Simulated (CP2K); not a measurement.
## Near-edge X-ray absorption of 2-pyridone by TDDFT

Aim: the absorption lines of gas-phase 2-pyridone (O K edge), atom by atom, and how they depend on functional, basis and the core-level correction.

Calculated with CP2K 2026.2; linear-response TDDFT with core-valence separation, all-electron GAPW.

### 1. Set-up

Bond lengths: O1–C2 1.225 Å, C2–C3 1.487 Å, C3–C4 1.341 Å, C4–C5 1.445 Å, C5–C6 1.339 Å, C2–N7 1.375 Å, C6–N7 1.372 Å, C3–H8 1.081 Å, C4–H9 1.085 Å, C5–H10 1.085 Å, C6–H11 1.085 Å, N7–H12 1.012 Å. Angles: O1–C2–C3 121.3°, O1–C2–N7 122.9°, C3–C2–N7 115.8°, C2–C3–C4 119.6°, C2–C3–H8 117.1°, C4–C3–H8 123.3°, C3–C4–C5 120.7°, C3–C4–H9 120.9°, C5–C4–H9 118.4°, C4–C5–C6 119.8°, C4–C5–H10 118.8°, C6–C5–H10 121.4°, C5–C6–N7 120.2°, C5–C6–H11 122.8°.

### 2. Geometry

The start structure is a rough guess, built from the bonding pattern.

The input, run.inp:

```
&GLOBAL
  PROJECT mol
  RUN_TYPE GEO_OPT
  PRINT_LEVEL LOW
  PREFERRED_DIAG_LIBRARY SCALAPACK
&END GLOBAL
&MOTION
  &GEO_OPT
    OPTIMIZER BFGS
    MAX_ITER 60
    MAX_FORCE 6.0E-4
    MAX_DR 6.0E-3
    RMS_DR 3.0E-3
  &END GEO_OPT
&END MOTION
&FORCE_EVAL
  &DFT
    BASIS_SET_FILE_NAME BASIS_MOLOPT_UZH
    POTENTIAL_FILE_NAME POTENTIAL_UZH
    CHARGE 0
    &MGRID
      CUTOFF 320
      REL_CUTOFF 40
    &END MGRID
    &SCF
      EPS_SCF 1.0E-6
      MAX_SCF 60
    &END SCF
    &XC
      &XC_FUNCTIONAL PBE
      &END XC_FUNCTIONAL
    &END XC
  &END DFT
  &SUBSYS
    &CELL
      ABC 13 13 13
      PERIODIC XYZ
    &END CELL
    &TOPOLOGY
      &CENTER_COORDINATES
      &END CENTER_COORDINATES
    &END TOPOLOGY
    &COORD
      O     2.607600    0.390500    0.096500
      C     1.398300    0.199000    0.051600
      C     0.436800    1.332700    0.032300
      C    -0.880100    1.083700   -0.017000
      C    -1.373400   -0.273900   -0.051700
      C    -0.509000   -1.296200   -0.034400
      N     0.841000   -1.057900    0.016000
      H     0.852500    2.330600    0.059700
      H    -1.600800    1.894400   -0.032000
      H    -2.444700   -0.439900   -0.091400
      H    -0.824900   -2.333800   -0.058700
      H     1.496600   -1.829200    0.029200
    &END COORD
    &KIND O
      BASIS_SET TZV2P-MOLOPT-PBE-GTH-q6
      POTENTIAL GTH-PBE-q6
    &END KIND
    &KIND C
      BASIS_SET TZV2P-MOLOPT-PBE-GTH-q4
      POTENTIAL GTH-PBE-q4
    &END KIND
    &KIND N
      BASIS_SET TZV2P-MOLOPT-PBE-GTH-q5
      POTENTIAL GTH-PBE-q5
    &END KIND
    &KIND H
      BASIS_SET TZV2P-MOLOPT-PBE-GTH-q1
      POTENTIAL GTH-PBE-q1
    &END KIND
  &END SUBSYS
&END FORCE_EVAL
```

Run with:

```console
$ OMP_NUM_THREADS=4 cp2k.psmp -i run.inp -o run.out
```

Numbers of over 12 decimals in the logs are rounded to 6 here.

Log:

```text
 [... set-up and first SCF ...]
    18 DIIS/Diag.  0.60E-06    0.9     0.00000078       -57.3773232729 -1.26E-12
  *** SCF run converged in    18 steps ***
  Electronic density on regular grids:        -35.9999999779        0.0000000221
  Core density on regular grids:               35.9999999977       -0.0000000023
  Total charge density on r-space grids:        0.0000000198
  Total charge density g-space grids:           0.0000000198
  Overlap energy of the core charge distribution:               3.63104e-06
[...]
Total charge density on r-space grids:        0.0000000205
  Total charge density g-space grids:           0.0000000205
  Overlap energy of the core charge distribution:               2.6326e-06
  Self energy of the core charge distribution:               -140.079278
  Core Hamiltonian energy:                                     42.490718
  Hartree energy:                                              56.708531
  Exchange-correlation energy:                                -16.502406
  Total energy:                                               -57.382432
 ENERGY| Total FORCE_EVAL ( QS ) energy [hartree]            -57.382432
```

The job ended after 2 min (4 threads of Arm Neoverse V2, shared host; peak memory 1.2 GiB; 4.8 min of CPU time).

The optimisation converged. Bond lengths (Å): O1–C2 1.240, C2–C3 1.449, C2–N7 1.423, C3–C4 1.372, C4–C5 1.424, C5–C6 1.369, C6–N7 1.365, C–H 1.086 to 1.091, N–H 1.019.

### 3. O K edge, PBEh(45%), aug-cc-pVDZ

One atom of each bonding pattern is excited: O1 (bonded to C).

The input, run.inp:

```
&GLOBAL
  PROJECT mol
  RUN_TYPE ENERGY
  PRINT_LEVEL LOW
  PREFERRED_DIAG_LIBRARY SCALAPACK
&END GLOBAL
&FORCE_EVAL
  &DFT
    BASIS_SET_FILE_NAME EMSL_BASIS_SETS
    POTENTIAL_FILE_NAME POTENTIAL
    AUTO_BASIS RI_XAS MEDIUM
    CHARGE 0
    &MGRID
      CUTOFF 300
      REL_CUTOFF 50
      NGRIDS 5
    &END MGRID
    &QS
      METHOD GAPW
    &END QS
    &POISSON
      PERIODIC NONE
      PSOLVER WAVELET
    &END POISSON
    &SCF
      SCF_GUESS ATOMIC
      EPS_SCF 1.0E-07
      MAX_SCF 60
    &END SCF
    &XC
      &XC_FUNCTIONAL
        &HYB_GGA_XC_PBEH
          _BETA 0.45
        &END HYB_GGA_XC_PBEH
      &END XC_FUNCTIONAL
      &HF
        FRACTION 0.45
        &MEMORY
          MAX_MEMORY 6000
        &END MEMORY
      &END HF
    &END XC
    &XAS_TDP
      &DONOR_STATES
        DEFINE_EXCITED BY_INDEX
        ATOM_LIST 1
        STATE_TYPES 1s
        N_SEARCH 7
        LOCALIZE
      &END DONOR_STATES
      TAMM_DANCOFF T
      N_EXCITED 30
      GRID O 150 200
      &KERNEL
        RI_REGION 3
        &XC_FUNCTIONAL
          &HYB_GGA_XC_PBEH
            _BETA 0.45
          &END HYB_GGA_XC_PBEH
        &END XC_FUNCTIONAL
        &EXACT_EXCHANGE
          FRACTION 0.45
        &END EXACT_EXCHANGE
      &END KERNEL
    &END XAS_TDP
    &LOCALIZE
    &END LOCALIZE
  &END DFT
  &SUBSYS
    &CELL
      ABC 14 14 14
      PERIODIC NONE
    &END CELL
    &TOPOLOGY
      &CENTER_COORDINATES
      &END CENTER_COORDINATES
    &END TOPOLOGY
    &COORD
      O     2.660069    0.353384    0.095500
      C     1.425871    0.245821    0.049532
      C     0.450431    1.317653    0.032192
      C    -0.897985    1.068396   -0.015572
      C    -1.409555   -0.260234   -0.051092
      C    -0.514035   -1.296051   -0.035962
      N     0.826544   -1.044221    0.009034
      H     0.848313    2.329646    0.062003
      H    -1.597403    1.905434   -0.026319
      H    -2.476538   -0.460662   -0.087752
      H    -0.808044   -2.344199   -0.057229
      H     1.492332   -1.814967    0.025665
    &END COORD
    &KIND O
      BASIS_SET aug-cc-pVDZ
      POTENTIAL ALL
    &END KIND
    &KIND C
      BASIS_SET aug-cc-pVDZ
      POTENTIAL ALL
    &END KIND
    &KIND N
      BASIS_SET aug-cc-pVDZ
      POTENTIAL ALL
    &END KIND
    &KIND H
      BASIS_SET aug-cc-pVDZ
      POTENTIAL ALL
    &END KIND
  &END SUBSYS
&END FORCE_EVAL
```

Log:

```text
[banner, memory and clock lines left out]
 [... set-up lines ...]
 [... banner ...]
 TOTAL NUMBERS AND MAXIMUM NUMBERS
  Total number of            - Atomic kinds:                                   4
                             - Atoms:                                         12
                             - Shell sets:                                    81
                             - Shells:                                        88
                             - Primitive Cartesian functions:                154
                             - Cartesian basis functions:                    220
                             - Spherical basis functions:                    206
  Maximum angular momentum of the orbital basis functions:                     2
 SCF PARAMETERS         Density guess:                                    ATOMIC
                        max_scf:                                              60
                        max_scf_history:                                       0
                        max_diis:                                              4
                        eps_scf:                                        1.00E-07
                        eps_scf_history:                                0.00E+00
                        eps_diis:                                       1.00E-01
                        eps_eigval:                                     1.00E-05
                        level_shift [a.u.]:                             0.000000
                        Mixing method:                           DIRECT_P_MIXING
                        No outer SCF
 Extrapolation method: initial_guess
 Number of electrons:                                                         50
 Number of occupied orbitals:                                                 25
 Number of molecular orbitals:                                                25
 Number of orbital functions:                                                206
 Number of independent orbital functions:                                    206
 SCF WAVEFUNCTION OPTIMIZATION
  Step     Update method      Time    Convergence         Total energy    Change
     1 P_Mix/Diag. 0.40E+00   12.2     1.84052413      -325.3367093029 -3.25E+02
     2 P_Mix/Diag. 0.40E+00    3.4     1.06614866      -324.2364767194  1.10E+00
     3 P_Mix/Diag. 0.40E+00    3.0     0.63467254      -323.7321132234  5.04E-01
     4 P_Mix/Diag. 0.40E+00    2.7     0.38204788      -323.4890418084  2.43E-01
     5 P_Mix/Diag. 0.40E+00    2.8     0.22889126      -323.3653732404  1.24E-01
     6 P_Mix/Diag. 0.40E+00    2.8     0.13617337      -323.2994167626  6.60E-02
     7 P_Mix/Diag. 0.40E+00    2.8     0.08481865      -323.2629190277  3.65E-02
     8 DIIS/Diag.  0.20E-02    2.5     0.05708138      -323.2421746639  2.07E-02
     9 DIIS/Diag.  0.50E-03    2.3     0.00093842      -323.2128327071  2.93E-02
    10 DIIS/Diag.  0.71E-03    2.4     0.00086109      -323.2128315453  1.16E-06
    11 DIIS/Diag.  0.44E-03    2.3     0.00096738      -323.2128331265 -1.58E-06
    12 DIIS/Diag.  0.65E-04    2.3     0.00013412      -323.2128336879 -5.61E-07
    13 DIIS/Diag.  0.47E-04    2.3     0.00002677      -323.2128336970 -9.01E-09
    14 DIIS/Diag.  0.38E-04    2.3     0.00001319      -323.2128336976 -6.32E-10
    15 DIIS/Diag.  0.22E-05    2.3     0.00000329      -323.2128336981 -5.04E-10
    16 DIIS/Diag.  0.13E-05    2.4     0.00000281      -323.2128336981 -2.64E-11
    17 DIIS/Diag.  0.66E-06    2.5     0.00000149      -323.2128336981 -2.27E-12
    18 DIIS/Diag.  0.35E-06    2.3     0.00000040      -323.2128336981 -9.66E-13
    19 DIIS/Diag.  0.33E-06    2.3     0.00000015      -323.2128336981 -2.27E-13
    20 DIIS/Diag.  0.18E-06    2.4     0.00000006      -323.2128336981 -2.27E-13
  *** SCF run converged in    20 steps ***
  Electronic density on regular grids:        -36.9616301002       13.0383698998
  Core density on regular grids:               50.0000000000       -0.0000000000
  Hard and soft densities (Lebedev):         -272.2786454201     -259.2402750530
  Total Rho_soft + Rho1_hard - Rho1_soft      -50.0000004673
  Total charge density (r-space):              -0.0000004673
  Total Rho_soft + Rho0_soft (g-space):        -0.0000005445
  Overlap energy of the core charge distribution:               1.01963e-05
  Self energy of the core charge distribution:               -273.325800
  Core Hamiltonian energy:                                    -48.222827
  Hartree energy:                                              99.928319
  Exchange-correlation energy:                                -10.108933
  Hartree-Fock Exchange energy:                               -19.120122
  GAPW| Exc from hard and soft atomic rho1:                   -14.883859
  GAPW| local Eh = 1 center integrals:                        -57.479622
  Total energy:                                              -323.212834
  !===========================================================================!
  !                              XAS TDP                                      !
  !    Starting TDDFPT driven X-rays absorption spectroscopy calculations     !
  !===========================================================================!
  # Create and initialize the XAS_TDP environment
 LOCALIZE| The spread relative to a set of orbitals is computed
 LOCALIZE| Orbitals to be localized: Those with index between          1 and        7
 LOCALIZE| Spread defined by the Berry phase operator
 LOCALIZE| Optimal unitary transformation generated by Jacobi algorithm
  XAS_TDP| Reference calculation: Restricted Closed-Shell Kohn-Sham
  XAS_TDP| Tamm-Dancoff Approximation (TDA): On
  XAS_TDP| Transition Dipole Representation: VELOCITY
  XAS_TDP| EPS_PGF_XAS: 1.0E-05 (= EPS_PGF_ORB)
  XAS_TDP| EPS_FILTER: 1.0E-10
  XAS_TDP| Radial Grid(s) Info: Kind,  na,  nr
                                   O, 150, 200
  XAS_TDP| RI Region's Radius:  3.00 Ang
  XAS_TDP| XC Kernel Functional(s) used for the kernel:
 [... set-up lines ...]
  XAS_TDP| Exact Exchange Kernel: Yes
  EXACT_EXCHANGE| Scale: 0.450
  EXACT_EXCHANGE| Potential : Coulomb
  EXACT_EXCHANGE| EPS_SCREENING: 1.0E-08
  XAS_TDP| Overlap matrix occupation:  1.00
  # Localizing core orbitals for better identification
    Spread Functional     sum_in -w_i ln(|z_in|^2)    sum_in w_i(1-|z_in|^2)
                          sum_in w_i(1-|z_in|^2)/n
    Initial Spread (Berry) :                 0.6259448634        0.6253977571
                                             0.0893425367
    Localization by iterative Jacobi rotation
    Localization  for spin   1 converged in      2 iterations
    Spread Functional     sum_in -w_i ln(|z_in|^2)    sum_in w_i(1-|z_in|^2)
                          sum_in w_i(1-|z_in|^2)/n
    Total Spread (Berry) :                   0.6165819765        0.6160526718
                                             0.0880075245
  # Diagonalize localized MOs wrt the KS matrix in the subspace of each excited
    atom for better donor state identification.
  # Assign the relevant subset of the    7  lowest energy MOs to excited atoms
                    Associated    Associated        Distance to   MO spread (Ang^2)
  Spin  MO index    atom index     atom kind    MO center (Ang)   -w_i ln(|z_ij|^2)
     1         1             1             O          1.285E-04           1.498E-02
  # Integrating the xc kernel on the atomic grids ...
      Excited atom, natoms in RI_REGION:
                 1                    6
  # Computing the RI 3-center Coulomb integrals ...
  # Computing the RI 3-center Exchange integrals for batch    1(/   1) of 1 atoms of kind: O
  # Start of calculations for donor state of type 1s for atom   1 of kind O
    The following localized MO(s) have been associated with the donor state(s)
    based on the overlap with the components of a minimal STO basis:
                                             Spin   MO index     overlap(sum)
                                                1          1          0.99550
    The next best overlap for spin 1 is 0.00000 for MO with index    1
    Mulliken population analysis retricted to the associated MO(s) yields:
                                                  Spin  MO index     charge
                                                     1         1      0.996
    Calculations done:
    First singlet XAS excitation energy (eV):                527.278319
  !===========================================================================!
  !     End of TDDFPT driven X-rays absorption spectroscopy calculations      !
  !===========================================================================!
 ENERGY| Total FORCE_EVAL ( QS ) energy [hartree]           -323.212834
```

Wall time 66 s (4 threads); peak memory 2.6 GiB; 3 min of CPU time.

206 basis functions. The leading line of an atom is its first one with 35 % of the strongest within 2.5 eV of its lowest line over the strength cut. The first lines with a strength over 0.0015, states within 0.01 eV together:

```tsv
atom	energy (eV)	states	strength, one atom
O1 (bonded to C)	527.28	1	0.0303
	529.46	1	0.0025
	531.68	1	0.0017
	532.12	1	0.0024
	533.68	1	0.0044
	533.81	1	0.0026
	534.23	1	0.0027
```

On this uncorrected scale the thresholds (GW2X ionisation energy less its shift, from the run below) lie at O1 531.9 eV; lines above them are discretised continuum.

Broadened with Gaussians of full width 0.5 eV, alike atoms added (oscillator strength per eV; rows of zeros left out):

```tsv
E (eV)	sum
526.75	0.003
527.00	0.024
527.25	0.056
527.50	0.033
527.75	0.005
529.25	0.003
529.50	0.005
529.75	0.002
530.00	0.001
530.25	0.002
530.50	0.002
530.75	0.001
531.00	0.001
531.25	0.002
531.50	0.004
531.75	0.008
532.00	0.008
532.25	0.004
532.50	0.001
532.75	0.002
533.00	0.005
533.25	0.006
533.50	0.011
533.75	0.016
534.00	0.011
534.25	0.010
534.50	0.014
534.75	0.013
535.00	0.013
535.25	0.018
535.50	0.014
535.75	0.016
536.00	0.010
536.25	0.005
```

### 4. GW2X correction, O K edge

Changed: GW2X switched on. The orbitals of the earlier run with this functional and basis are copied in, so most of the SCF is skipped.

run.inp: that of step 3 with these lines changed.

```diff
@@ -25,3 +25,3 @@
     &SCF
-      SCF_GUESS ATOMIC
+      SCF_GUESS RESTART
       EPS_SCF 1.0E-07
@@ -64,2 +64,4 @@
       &END KERNEL
+      &GW2X
+      &END GW2X
     &END XAS_TDP
```

Log:

```text
 [... SCF ...]
 Total energy:                                              -323.212834
 [...]
  # Start of calculations for donor state of type 1s for atom   1 of kind O
    The following localized MO(s) have been associated with the donor state(s)
    based on the overlap with the components of a minimal STO basis:
                                             Spin   MO index     overlap(sum)
                                                1          1          0.99550
    The next best overlap for spin 1 is 0.00000 for MO with index    1
    Mulliken population analysis retricted to the associated MO(s) yields:
                                                  Spin  MO index     charge
                                                     1         1      0.996
    - GW2X correction for donor MO with spin  1 and MO index    1:
                             iteration                convergence (eV)
                                     1                       15.894447
                                     2                        5.927426
                                     3                        0.240833
                                     4                        0.000302
      Final GW2X shift for this donor MO (eV):   4.454894
    Calculations done:
    First singlet XAS excitation energy (eV):                531.733208
    Ionization potentials for XPS (GW2X):                    536.375283
  !===========================================================================!
  !     End of TDDFPT driven X-rays absorption spectroscopy calculations      !
  !===========================================================================!
 ENERGY| Total FORCE_EVAL ( QS ) energy [hartree]           -321.589080
```

Run time: 20 s. Hardware: 4 threads; peak memory 2.6 GiB; 52 s of CPU time.

The closing ENERGY line (-321.589 Ha) differs from the SCF total energy (-323.213 Ha); it is printed after the GW2X step and isn't used here.

Against PBEh(45%) in aug-cc-pVDZ, the leading line moves by +4.45 eV, to 531.73 eV.

```tsv
atom	GW2X shift (eV)	core ionisation energy (eV)	leading line (eV)	term value (eV)
O1	4.45	536.38	531.73	4.65
```

### 5. Another basis, O K edge

Changed: basis from aug-cc-pVDZ to pc-2.

run.inp: that of step 3 with these lines changed.

```diff
@@ -92,3 +92,3 @@
     &KIND O
-      BASIS_SET aug-cc-pVDZ
+      BASIS_SET pc-2
       POTENTIAL ALL
@@ -96,3 +96,3 @@
     &KIND C
-      BASIS_SET aug-cc-pVDZ
+      BASIS_SET pc-2
       POTENTIAL ALL
@@ -100,3 +100,3 @@
     &KIND N
-      BASIS_SET aug-cc-pVDZ
+      BASIS_SET pc-2
       POTENTIAL ALL
@@ -104,3 +104,3 @@
     &KIND H
-      BASIS_SET aug-cc-pVDZ
+      BASIS_SET pc-2
       POTENTIAL ALL
```

Log:

```text
 [... SCF ...]
 Total energy:                                              -323.287894
 [...]
  # Start of calculations for donor state of type 1s for atom   1 of kind O
    The following localized MO(s) have been associated with the donor state(s)
    based on the overlap with the components of a minimal STO basis:
                                             Spin   MO index     overlap(sum)
                                                1          1          0.99912
    The next best overlap for spin 1 is 0.00000 for MO with index    1
    Mulliken population analysis retricted to the associated MO(s) yields:
                                                  Spin  MO index     charge
                                                     1         1      1.000
    Calculations done:
    First singlet XAS excitation energy (eV):                526.652290
  !===========================================================================!
  !     End of TDDFPT driven X-rays absorption spectroscopy calculations      !
  !===========================================================================!
 ENERGY| Total FORCE_EVAL ( QS ) energy [hartree]           -323.287894
```

Elapsed: 82 s, on 4 threads; peak memory 4.2 GiB.

Against PBEh(45%) in aug-cc-pVDZ, the leading line moves by -0.63 eV, to 526.65 eV; the strength of O1's goes from 0.0303 to 0.0321.

```tsv
atom	energy (eV)	states	strength, one atom
O1 (bonded to C)	526.65	1	0.0321
	528.86	1	0.0027
	530.28	1	0.0019
	532.08	1	0.0039
```

(Part 1 of 2 ends here.)

[Banner, clock and machine lines of the logs are left out without a mark of their own.]

[Logs are printed without paths, hosts, clocks, repeated set-up lines and the standing remarks that a program may print on its own settings, such as how far it seeks lower states.]

[Hosts, paths, dates, database ids (printed as entryN), source tags and the programs' standing remarks are cut or masked in the printed files.]
